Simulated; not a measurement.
# Stack of 1T-IrSe2 under 1T-MnSTe, shifted by two thirds of the diagonal in a perpendicular field, part 2 of 3

What dipole does a perpendicular field induce in the stack of 1T-IrSe2 under 1T-MnSTe, shifted by two thirds of the diagonal? A positive field points along +c.

Plane-wave DFT, PBE-D3(BJ), built-in PAW.

So far. Step 2 (Relaxing the slab): The lattice constant a goes from 3.558 to 3.677 Å.

## (3) Single point, field 0

A sawtooth potential applies the field, turning back in the middle of the vacuum. With the dipole correction the typed value is the field outside the slab. The induced dipole is small, so the SCF threshold is tight.

The cell differs from the one that the last finished run ended in (c 48.568 → 26.378 Å).

The input, input.yaml:

```yaml
crystal:
  lattice:
    - [3.6769207657, 0.0, 0.0]
    - [-1.8384603829, 3.1843067908, 0.0]
    - [0.0, 0.0, 26.3775619977]
  atoms:
    - { symbol: Se, position: [0.6666666667, 0.3333333333, 0.3411990843], spin: 0.02 }
    - { symbol: Ir, position: [0.0, 0.0, 0.3933942713], spin: 0.06 }
    - { symbol: Se, position: [0.3333333333, 0.6666666667, 0.438924497], spin: 0.01 }
    - { symbol: Te, position: [0.3333333333, 0.6666666667, 0.5549606858], spin: -0.12 }
    - { symbol: Mn, position: [0.6666666667, 0.3333333333, 0.6195178697], spin: 3.06 }
    - { symbol: S, position: [0.0, 0.0, 0.6588009157], spin: -0.01 }
magnetization:
  spin_polarized: true
kpoints:
  mp_grid: { grid: [18, 18, 1] }
  band_path:
    path: [[0, 0, 0], [0.5, 0, 0], [0.33333333, 0.33333333, 0], [0, 0, 0]]
    npoints: 16
hamiltonian:
  xc: pbe
  dispersion: d3bj
scf:
  occupations: { method: fermi_dirac, width: 0.05 }
  convergence: { dr2_threshold: 1.0e-10 }
efield:
  axis: 3
  dipole_correction: true
  ramp_position: 0.97
  ramp_width: 0.06
  amplitude: 0
output:
  dos: { projected: true, e_range: [-6, 5] }
  bader: true
  write_potential: true
  write_density: true
  volumetric_format: npy
  elf: true
```

The run is started by

```sh
$ dft run input.yaml --threads 4 --pin off --max-ram 6144MiB --backend cpu --events-out ev --progress --plain --runs-dir out
```

Numbers of over 12 decimals in the logs are rounded to 6 here.

What it wrote:

```text
[...]
Crystal: 6 atoms, lattice volume = 308.840 Å³
Basis set: ecut = 420 eV, 6053 PW (Γ)
Bands: 54, of which v1, the nominal top of the filled ones, is band 43 counted from 1 (42 counted from 0)
Symmetry: 6 space group operations
k-points: 37 of 324 (time reversal used)
[...]
Starting moments: Σ|m| = 3.28 μB on 6 of 6 sites
[...]
SCF iter   1: F=—  HF=-34655.831578 eV  |F-HF|=—  |Δ(HF+E_count)|=         —  Δρ=1.52e-2 (↑1.45e-2 ↓1.52e-2)  dr2=2.16e0  dr2_m=2.46e-1  M=3.206 μB ∫|m|=3.669 μB  β_m=1.00  ethr=2.45e-3  p=-0.000 e·Å  D=-2.76e-7 V/Å  ΔV_dip=0.00 eV  dr2_dipole=1.50e-3  V_vac-E_F(+/−)=5.40/5.40 eV  ⟨swp⟩=1.4  Hψ=22638  notcnv=0
[...]
efield: sawtooth ramp at fractional position 0.9700 (set: `efield.ramp_position`, or a place that a band, a saddle search or an elastic batch's reference lends), width 0.0600; the density the first Hamiltonian is built on has a dipole p = -0.000 e·Å; the dipole correction subtracts the counter field D = -2.76e-7 V/Å, which shifts the + side's vacuum level by +0.00 eV against the − side's; the planar-averaged density in the ramp window peaks in size at 5.8e-6 e/Å³
[...]
SCF iter   2: F=—  HF=-34656.815649 eV  |F-HF|=—  |Δ(HF+E_count)|=   9.84e-1  Δρ=8.25e-3 (↑8.14e-3 ↓8.25e-3)  dr2=8.45e-1  dr2_m=6.83e-3  M=3.253 μB ∫|m|=3.808 μB  β_m=0.42  ethr=2.45e-3  p=0.003 e·Å  D=1.66e-3 V/Å  ΔV_dip=-0.04 eV  dr2_dipole=8.40e-3  V_vac-E_F(+/−)=5.25/5.30 eV  ⟨swp⟩=2.9  Hψ=6559  notcnv=0  defer=56
density mixer auto → msr1: a metal under ldos (density of states about μ 1.04 of a free-electron gas's, 72 screened modes)
SCF iter   3: F=—  HF=-34657.837677 eV  |F-HF|=—  |Δ(HF+E_count)|=    1.02e0  Δρ=4.81e-3 (↑4.81e-3 ↓4.55e-3)  dr2=9.37e-2  dr2_m=3.39e-2  M=3.296 μB ∫|m|=3.887 μB  β_m=0.66  ethr=9.82e-4  p=-0.002 e·Å  D=-9.06e-4 V/Å  ΔV_dip=0.02 eV  dr2_dipole=7.58e-3  V_vac-E_F(+/−)=5.31/5.29 eV  ⟨swp⟩=3.3  Hψ=6295  notcnv=0  defer=227
[...]
SCF iter  13: F=-34658.064223 eV  HF=-34658.064223 eV  |F-HF|=7.28e-11  |Δ(HF+E_count)|=  7.28e-11  Δρ=2.44e-8 (↑1.87e-8 ↓2.44e-8)  dr2=6.53e-12  dr2_m=4.57e-13  M=3.319 μB ∫|m|=3.817 μB  ethr=1.00e-12  p=-0.003 e·Å  D=-1.93e-3 V/Å  ΔV_dip=0.05 eV  dr2_dipole=1.05e-12  V_vac-E_F(+/−)=5.59/5.54 eV  ⟨swp⟩=12.4  Hψ=15555  notcnv=0
[...]
SCF 1 converged in 13 iterations: F = -34658.064223 eV  dr2 = 6.53e-12
[...]
NSCF: frozen V_eff on 49 k-points
efield: sawtooth ramp at fractional position 0.9700 (kept from the solve that this one continues, or follows in the run), width 0.0600; the density the first Hamiltonian is built on has a dipole p = -0.003 e·Å; the dipole correction subtracts the counter field D = -1.93e-3 V/Å, which shifts the + side's vacuum level by +0.05 eV against the − side's; the planar-averaged density in the ramp window peaks in size at 5.4e-6 e/Å³
SCF converged after 13 iterations
Magnetization: 3.3189 μB (44.6595 up, 41.3405 down)
Absolute magnetization: 3.8173 μB (∫|ρ↑−ρ↓|, with the PAW one-centre terms)
[...]
Per-site moments (μB) at R_I (Å): [(0.022475, 1.043724), (0.061159, 1.006105), (0.014005, 1.006105), (-0.119194, 1.122600), (3.064131, 0.974432), (-0.00721667, 0.974432)]
Free energy (F): -34658.064223 eV
[...]
Internal energy: -34658.028291 eV  (E = F + TS)
E sigma→0 (E₀):  -34658.046257 eV
Entropy (-TS):   -0.035931 eV (-5.989 meV/atom)
Fermi energy:    1.255860 eV
Dipole field:    D = -0.001929 V/Å  (p = -0.003292 e·Å, saw-weighted, corrected)
Work function:   Φ+ = 5.5895 eV   Φ− = 5.5386 eV
Levels:          The Fermi level and band energies are counted from a zero that moves with the ramp; work functions are not
[...]
--- Band table (eV; the first three rows and the last of 74) ---
  k-point 0 ↑: bands = [... 39 lower, 0.4585, 0.9231, 0.9231, 1.4478, 1.4478, 1.5889, 3.0788, 3.0788, ... 7 higher]
  k-point 1 ↑: bands = [... 39 lower, 0.3202, 0.8932, 0.9679, 1.3200, 1.4060, 1.7414, 2.8519, 3.0401, ... 7 higher]
  k-point 2 ↑: bands = [... 39 lower, 0.2161, 0.8029, 1.0486, 1.1339, 1.2920, 1.9725, 2.3452, 2.9450, ... 7 higher]
  k-point 36 ↓: bands = [... 39 lower, -0.4271, 0.8382, 1.1395, 2.0580, 2.1656, 2.3872, 2.8005, 3.3567, ... 7 higher]
--- Bader charges: 6 sites ---
  site symbol  charge [e]  shift [e]    m [muB]
     0     Se     -0.1264     0.0019     0.0335
     1     Ir      0.1838     0.0057     0.0742
     2     Se     -0.1089     0.0038     0.0280
     3     Te     -0.1875     0.0008    -0.1781
     4     Mn      0.9744     0.0014     3.2936
     5      S     -0.7354     0.0005     0.0677
  estimated error of the sums over rays = 4.8e-4 e
```

It took 92 s on 4 threads of Arm Neoverse V1, shared host; peak memory 1.6 GiB; 6 min of CPU time.

The column dr2 measures how far the density is from self-consistency, as an energy; F and HF (Harris–Foulkes) agree once it is small.

This step gave:

| Quantity | Value |
| --- | --- |
| energy at zero smearing | -34658.0463 eV |
| total moment | 3.319 μB |
| site moments | 0.02247, 0.06116, 0.01401, -0.1192, 3.064, -0.007217 μB |
| work function, upper face | 5.589 eV |
| work function, lower face | 5.539 eV |
| dipole along the normal | -0.003292 e·Å |
| step between the vacuum levels | 0.05087 eV |

Running mean over a fixed 2.8 Å (it still follows the layers) of the planar mean; the ramp of the sawtooth is left out. Electron's electrostatic potential energy less the Fermi level against z:

| z (Å) | electron's electrostatic potential energy less the Fermi level (eV) |
| --- | --- |
| 4 | 5.54 |
| 5 | 5.54 |
| 6 | 5.49 |
| 7 | 4.63 |
| 8 | 1.62 |
| 9 | -3.48 |
| 10 | -7.63 |
| 11 | -7.29 |
| 12 | -2.58 |
| 13 | -0.0757 |
| 14 | -0.198 |
| 15 | -3.39 |
| 16 | -5.84 |
| 17 | -5.39 |
| 18 | -0.969 |
| 19 | 3.74 |
| 20 | 5.49 |
| 21 | 5.58 |
| 22 | 5.59 |
| 23 | 5.59 |

The density of states has structure finer than the step of the table below, so its rows give means over 0.25 eV, whole bins alone (the curve runs from -6 to 1.99 eV). Peaks (eV: height): total -5.170: 17.6, -4.590: 11.7, -3.820: 14.5, -2.830: 12.5, -1.340: 11.6, 1.090: 9.96, 1.250: 14.3; up -5.200: 13.7, -4.590: 9.43, -3.900: 6.34, -3.570: 8.44, -2.860: 7.49, -2.500: 6.19, -1.340: 8.65; down -5.170: 16.5, -4.540: 6.02, -3.820: 9.32, 0.670: 7.17, 1.090: 7.91, 1.250: 8.72, 1.880: 6.67.

Table of density of states by energy, zero at the Fermi level; means over each step; values in states/eV a cell:

| energy (eV) | total | up | down |
| --- | --- | --- | --- |
| -5.75 | 3.09 | 1.89 | 1.20 |
| -5.50 | 3.51 | 1.86 | 1.65 |
| -5.25 | 7.37 | 3.55 | 3.82 |
| -5.00 | 3.30 | 1.98 | 1.32 |
| -4.75 | 7.19 | 4.11 | 3.08 |
| -4.50 | 6.79 | 3.96 | 2.83 |
| -4.25 | 5.47 | 2.71 | 2.76 |
| -4.00 | 5.39 | 3.73 | 1.66 |
| -3.75 | 5.93 | 2.31 | 3.61 |
| -3.50 | 6.23 | 4.22 | 2.01 |
| -3.25 | 3.26 | 1.29 | 1.97 |
| -3.00 | 5.21 | 1.80 | 3.41 |
| -2.75 | 8.22 | 5.06 | 3.16 |
| -2.50 | 6.11 | 4.32 | 1.78 |
| -2.25 | 4.48 | 2.72 | 1.76 |
| -2.00 | 4.54 | 2.49 | 2.05 |
| -1.75 | 6.40 | 2.66 | 3.74 |
| -1.50 | 6.54 | 3.34 | 3.21 |
| -1.25 | 6.66 | 3.92 | 2.74 |
| -1.00 | 4.10 | 2.51 | 1.59 |
| -0.75 | 4.24 | 2.32 | 1.92 |
| -0.50 | 3.76 | 2.12 | 1.64 |
| -0.25 | 5.17 | 3.08 | 2.09 |
| 0.00 | 4.45 | 2.48 | 1.97 |
| 0.25 | 1.57 | 0.885 | 0.682 |
| 0.50 | 2.33 | 0.834 | 1.49 |
| 0.75 | 5.16 | 1.71 | 3.45 |
| 1.00 | 5.06 | 1.16 | 3.89 |
| 1.25 | 6.26 | 3.04 | 3.22 |
| 1.50 | 2.01 | 0.493 | 1.52 |
| 1.75 | 1.58 | 0.238 | 1.34 |

Projected DOS per atom over height of the atomic layer and energy from the Fermi level. Layers: Se Ir Se Te Mn S from below.

Ten even steps from '0' (0.02 states/eV) to '9' (3.67 states/eV), each cell a mean:
```
000030
000130
000391
000171
000010
231111
232100
131111
140111
280221
141322
110131
231261
120274
220012
221133
221243
122223
264312
233100
012101
112000
```
Columns: height of the atomic layer (Å) from 9 to 17.4 (not evenly spaced); rows upwards: energy from the Fermi level (eV) from -5.96 to 1.96.

Projected DOS per atom, spin up over height of the atomic layer and energy from the Fermi level. Layers: Se Ir Se Te Mn S from below.

Values in states/eV, 22 rows by 6 columns, each cell a mean:
```
0.00 0.00 0.00 0.09 0.03 0.02
0.04 0.05 0.02 0.46 0.21 0.19
0.14 0.15 0.10 0.82 0.45 0.43
0.14 0.16 0.18 0.45 0.25 0.30
0.03 0.04 0.04 0.25 0.22 0.22
0.43 0.51 0.31 0.30 0.36 0.45
0.51 0.81 0.38 0.24 0.22 0.30
0.35 0.72 0.27 0.28 0.31 0.36
0.31 0.79 0.22 0.34 0.48 0.55
0.33 1.68 0.18 0.34 0.59 0.46
0.40 0.79 0.23 0.40 0.71 0.32
0.18 0.31 0.12 0.27 1.26 0.19
0.49 0.67 0.30 0.55 2.15 0.18
0.26 0.50 0.18 0.35 2.01 0.26
0.37 0.45 0.17 0.17 0.36 0.15
0.43 0.48 0.19 0.28 1.06 0.58
0.51 0.50 0.25 0.34 1.34 0.91
0.23 0.39 0.41 0.38 0.74 0.67
0.48 1.18 0.87 0.66 0.59 0.68
0.35 0.71 0.59 0.16 0.13 0.16
0.16 0.32 0.52 0.41 0.29 0.36
0.22 0.35 0.51 0.19 0.10 0.12
```
Columns: height of the atomic layer (Å) from 9 to 17.4 (not evenly spaced); rows upwards: energy from the Fermi level (eV) from -5.96 to 1.96.

Projected DOS per atom, spin down over height of the atomic layer and energy from the Fermi level. Layers: Se Ir Se Te Mn S from below.

Ten even steps from '0' (0.01 states/eV) to '9' (3.22 states/eV), each cell a mean:
```
000031
000020
000190
000080
000000
121000
121000
020000
030100
140200
020211
110100
110000
010124
110002
110102
000101
111102
132100
122100
001000
001000
```
Columns: height of the atomic layer (Å) from 9 to 17.4 (not evenly spaced); rows upwards: energy from the Fermi level (eV) from -5.96 to 1.96.

Deep bands are left out, so band numbers here count from the lowest band kept and differ from the log's. Electronic bands along the path, in eV, zero at the Fermi level; # counts the bands kept:

| point | up #16 | up #17 | up #18 | up #19 | down #12 | down #13 | down #14 | down #15 |
| --- | --- | --- | --- | --- | --- | --- | --- | --- |
| Γ | 0.19 | 0.19 | 0.33 | 1.82 | -0.31 | 0.19 | 0.19 | 0.30 |
| halfway | -0.39 | -0.18 | 0.03 | 0.76 | -1.01 | -0.32 | -0.14 | 0.40 |
| M | -1.35 | -1.35 | -1.16 | 1.13 | -1.57 | -1.29 | -1.20 | -0.86 |
| halfway | -1.30 | -0.89 | -0.49 | 0.26 | -1.74 | -1.41 | -0.79 | -0.29 |
| K | -1.51 | -0.47 | -0.30 | -0.21 | -1.84 | -1.68 | -0.42 | -0.12 |
| halfway | -0.47 | -0.14 | 0.17 | 0.53 | -1.35 | -0.62 | -0.14 | 0.48 |
| Γ | 0.19 | 0.19 | 0.33 | 1.82 | -0.31 | 0.19 | 0.19 | 0.30 |

Spin density in the ca plane at fractional y = 0.000, with atoms of Ir and S within 0.2 Å of it.

Values in units of 1e-2 e/Å³, 6 rows by 16 columns, each cell a mean:
```
 0.0  0.0  1.3  1.5  0.2  0.0  0.1 -0.2 -0.1 -0.8  1.8  0.9  0.0  0.0  0.0  0.0
 0.0  0.1  0.4  0.5  0.1  0.1 -0.3 -0.8  1.2  1.0 -0.2  0.2  0.0  0.0  0.0  0.0
 0.1  0.2  0.1  0.1  0.0  0.1 -0.8 -1.5  3.1  6.1  0.5  0.0  0.0  0.0  0.0  0.0
 0.0  0.2  0.1  0.1  0.0  0.1 -0.7 -1.4  2.7  4.6  0.3  0.0  0.0  0.0  0.0  0.0
 0.0  0.1  0.6  0.9  0.1  0.1 -0.1 -0.6  0.6 -0.1 -0.2  0.3  0.0  0.0  0.0  0.0
 0.0  0.0  1.7  1.7  0.2  0.0  0.2 -0.1 -0.2 -0.5  3.1  1.2  0.0  0.0  0.0  0.0
```
Columns run along c (16.0 Å, from fractional 0.28 to 0.89 of the cell), rows up along a (3.7 Å). Atoms in or near the plane, at fractional coordinates: Ir at (0.39, 0.00), S at (0.66, 0.00).

Valence density in the ca plane at fractional y = 0.000, with atoms of Ir and S within 0.2 Å of it. It is the smooth field of the valence electrons, not physical close to the nuclei.

Ten steps, logarithmic in the rise over the least value, from '0' (0.0 e/Å³) to '9' (8.9 e/Å³), each cell a mean:
```
00000000000000000001247999742100000111113454
00000000000000000001235787532100001111112455
00000000000000000012233454332110012222222334
00000000000000000112333333333211112333322222
00000000000000000123333222333211123343333221
00000000000000000122333223333211123333332222
00000000000000000012233333332210112333222233
00000000000000000011234666432100011222222344
00000000000000000001236898632100001111113455
00000000000000000001247999742100000111113452
```
Columns run along c (16.0 Å, from fractional 0.06 to 0.67 of the cell), rows up along a (3.7 Å). Atoms in or near the plane, at fractional coordinates: Ir at (0.39, 0.00), S at (0.66, 0.00).

Electrostatic potential energy in the ca plane at fractional y = 0.000, with atoms of Ir and S within 0.2 Å of it. With pseudopotentials it is smooth inside the atoms' cores, unlike the true potential.

Values in eV, 6 rows by 16 columns, each cell a mean:
```
 -4 -37 -19   5   5   4   4   0 -31 -11   6   7   7   7   7   7
  1 -11  -3   4   5   1   1   1  -4   3   7   7   7   7   7   7
 -1   3  -1   1   4  -4  -4  -2   2   6   7   7   7   7   7   7
  0   1  -1   2   4  -3  -3  -1   2   5   7   7   7   7   7   7
  1 -22  -7   4   5   2   2   2 -13  -1   7   7   7   7   7   7
 -6 -38 -22   5   5   4   4  -1 -32 -15   6   7   7   7   7   7
```
Columns run along c (16.0 Å, from fractional 0.34 to 0.94 of the cell; values clipped at the 3rd and 97th percentile), rows up along a (3.7 Å). Atoms in or near the plane, at fractional coordinates: Ir at (0.39, 0.00), S at (0.66, 0.00).

The work function of the upper face is 5.59 eV.

## (4) Atoms held, field 0.1 V/Å

input.yaml, as its differences from that of step 3:

```diff
@@ -28,8 +28,6 @@
   dipole_correction: true
-  ramp_position: 0.97
-  ramp_width: 0.06
-  amplitude: 0
+  ramp_position: 0.9526
+  ramp_width: 0.0891
+  amplitude: 0.1
 output:
-  dos: { projected: true, e_range: [-6, 5] }
-  bader: true
   write_potential: true
@@ -37,2 +35 @@
   volumetric_format: npy
-  elf: true
```

What it wrote:

```text
[...]
Crystal: 6 atoms, lattice volume = 308.840 Å³
Basis set: ecut = 420 eV, 6053 PW (Γ)
Bands: 54, of which v1, the nominal top of the filled ones, is band 43 counted from 1 (42 counted from 0)
Symmetry: 6 space group operations
k-points: 37 of 324 (time reversal used)
[...]
Starting moments: Σ|m| = 3.28 μB on 6 of 6 sites
[...]
k-point 0 ↑: bands = [... 39 lower, 0.4614, 0.9206, 0.9206, 1.4511, 1.4511, 1.5916, 3.0797, 3.0797, ... 7 higher]
  k-point 1 ↑: bands = [... 39 lower, 0.3256, 0.8899, 0.9656, 1.3238, 1.4091, 1.7433, 2.8532, 3.0411, ... 7 higher]
  k-point 2 ↑: bands = [... 39 lower, 0.2191, 0.7985, 1.0471, 1.1361, 1.2943, 1.9741, 2.3471, 2.9462, ... 7 higher]
  k-point 36 ↓: bands = [... 39 lower, -0.4267, 0.8339, 1.1382, 2.0587, 2.1642, 2.3860, 2.8005, 3.3516, ... 7 higher]
[key lines of the parts left out:]
SCF converged after 13 iterations
Magnetization: 3.3115 μB (44.6558 up, 41.3442 down)
Free energy (F): -34658.067289 eV
Fermi energy:    1.254922 eV
Dipole field:    D = 0.037869 V/Å  (p = 0.064634 e·Å, saw-weighted, corrected)
```

Run time: 82 s. Hardware: 4 threads; peak memory 1.6 GiB.

The dipole is 0.0646 e·Å, 0.0679 e·Å from its value without field.

## (5) Atoms held, field -0.1 V/Å

input.yaml, as its differences from that of step 4:

```diff
@@ -30,3 +30,3 @@
   ramp_width: 0.0891
-  amplitude: 0.1
+  amplitude: -0.1
 output:
```

What it wrote:

```text
[...]
Crystal: 6 atoms, lattice volume = 308.840 Å³
Basis set: ecut = 420 eV, 6053 PW (Γ)
Bands: 54, of which v1, the nominal top of the filled ones, is band 43 counted from 1 (42 counted from 0)
Symmetry: 6 space group operations
k-points: 37 of 324 (time reversal used)
[...]
Starting moments: Σ|m| = 3.28 μB on 6 of 6 sites
[...]
k-point 0 ↑: bands = [... 39 lower, 0.4557, 0.9251, 0.9251, 1.4442, 1.4442, 1.5858, 3.0774, 3.0774, ... 7 higher]
  k-point 1 ↑: bands = [... 39 lower, 0.3143, 0.8961, 0.9697, 1.3157, 1.4025, 1.7389, 2.8503, 3.0387, ... 7 higher]
  k-point 2 ↑: bands = [... 39 lower, 0.2125, 0.8066, 1.0495, 1.1313, 1.2893, 1.9703, 2.3428, 2.9434, ... 7 higher]
  k-point 36 ↓: bands = [... 39 lower, -0.4280, 0.8420, 1.1403, 2.0568, 2.1666, 2.3880, 2.8001, 3.3613, ... 7 higher]
[key lines of the parts left out:]
SCF converged after 13 iterations
Magnetization: 3.3263 μB (44.6632 up, 41.3368 down)
Free energy (F): -34658.067947 eV
Fermi energy:    1.256360 eV
Dipole field:    D = -0.041714 V/Å  (p = -0.071196 e·Å, saw-weighted, corrected)
```

Wall time 83 s (4 threads); peak memory 1.6 GiB.

The dipole is -0.0712 e·Å, -0.0679 e·Å from its value without field.

## (6) Atoms held, field 0.2 V/Å

input.yaml, as its differences from that of step 5:

```diff
@@ -30,3 +30,3 @@
   ramp_width: 0.0891
-  amplitude: -0.1
+  amplitude: 0.2
 output:
```

What it wrote:

```text
[...]
Crystal: 6 atoms, lattice volume = 308.840 Å³
Basis set: ecut = 420 eV, 6053 PW (Γ)
Bands: 54, of which v1, the nominal top of the filled ones, is band 43 counted from 1 (42 counted from 0)
Symmetry: 6 space group operations
k-points: 37 of 324 (time reversal used)
[...]
Starting moments: Σ|m| = 3.28 μB on 6 of 6 sites
[...]
k-point 0 ↑: bands = [... 39 lower, 0.4639, 0.9171, 0.9171, 1.4534, 1.4534, 1.5933, 3.0797, 3.0797, ... 7 higher]
  k-point 1 ↑: bands = [... 39 lower, 0.3300, 0.8857, 0.9623, 1.3267, 1.4113, 1.7443, 2.8535, 3.0412, ... 7 higher]
  k-point 2 ↑: bands = [... 39 lower, 0.2210, 0.7930, 1.0447, 1.1376, 1.2956, 1.9748, 2.3482, 2.9465, ... 7 higher]
  k-point 36 ↓: bands = [... 39 lower, -0.4271, 0.8287, 1.1360, 2.0586, 2.1619, 2.3839, 2.7996, 3.3455, ... 7 higher]
[key lines of the parts left out:]
SCF converged after 13 iterations
Magnetization: 3.3042 μB (44.6521 up, 41.3479 down)
Free energy (F): -34658.077150 eV
Fermi energy:    1.253093 eV
Dipole field:    D = 0.077686 V/Å  (p = 0.132591 e·Å, saw-weighted, corrected)
```

It took 81 s on 4 threads; peak memory 1.7 GiB.

The dipole is 0.133 e·Å, 0.136 e·Å from its value without field.

## (7) Single point, field -0.2 V/Å

input.yaml, as its differences from that of step 6:

```diff
@@ -30,3 +30,3 @@
   ramp_width: 0.0891
-  amplitude: 0.2
+  amplitude: -0.2
 output:
```

What it wrote:

```text
[...]
Crystal: 6 atoms, lattice volume = 308.840 Å³
Basis set: ecut = 420 eV, 6053 PW (Γ)
Bands: 54, of which v1, the nominal top of the filled ones, is band 43 counted from 1 (42 counted from 0)
Symmetry: 6 space group operations
k-points: 37 of 324 (time reversal used)
[...]
Starting moments: Σ|m| = 3.28 μB on 6 of 6 sites
[...]
k-point 0 ↑: bands = [... 39 lower, 0.4526, 0.9261, 0.9261, 1.4396, 1.4396, 1.5816, 3.0752, 3.0752, ... 7 higher]
  k-point 1 ↑: bands = [... 39 lower, 0.3075, 0.8982, 0.9705, 1.3105, 1.3981, 1.7355, 2.8477, 3.0365, ... 7 higher]
  k-point 2 ↑: bands = [... 39 lower, 0.2079, 0.8093, 1.0495, 1.1280, 1.2858, 1.9672, 2.3395, 2.9410, ... 7 higher]
  k-point 36 ↓: bands = [... 39 lower, -0.4297, 0.8449, 1.1401, 2.0547, 2.1667, 2.3879, 2.7988, 3.3650, ... 7 higher]
[key lines of the parts left out:]
SCF converged after 13 iterations
Magnetization: 3.3338 μB (44.6669 up, 41.3331 down)
Free energy (F): -34658.078461 eV
Fermi energy:    1.256000 eV
Dipole field:    D = -0.081495 V/Å  (p = -0.139092 e·Å, saw-weighted, corrected)
```

Run time: 79 s. Hardware: 4 threads; peak memory 1.6 GiB.

The dipole is -0.139 e·Å, -0.136 e·Å from its value without field.

(Part 2 of 3 ends here.)

[Logs are printed without paths, hosts, clocks, repeated set-up lines and the standing remarks that a program may print on its own settings, such as how far it seeks lower states.]

[Hosts, paths, dates, database ids (printed as entryN), source tags and the programs' standing remarks are cut or masked in the printed files.]

[Maps of the electrostatic potential energy from the program leave out the sawtooth potential of an applied field or a dipole correction, so their vacuum need not be flat; planar profiles and work functions include it.]

[The density of states shown here was stored with 400 of the rows of the run's finer table, so its peaks can read low, often by over a quarter, or be missed, and its means over a window can be off by a tenth or more.]
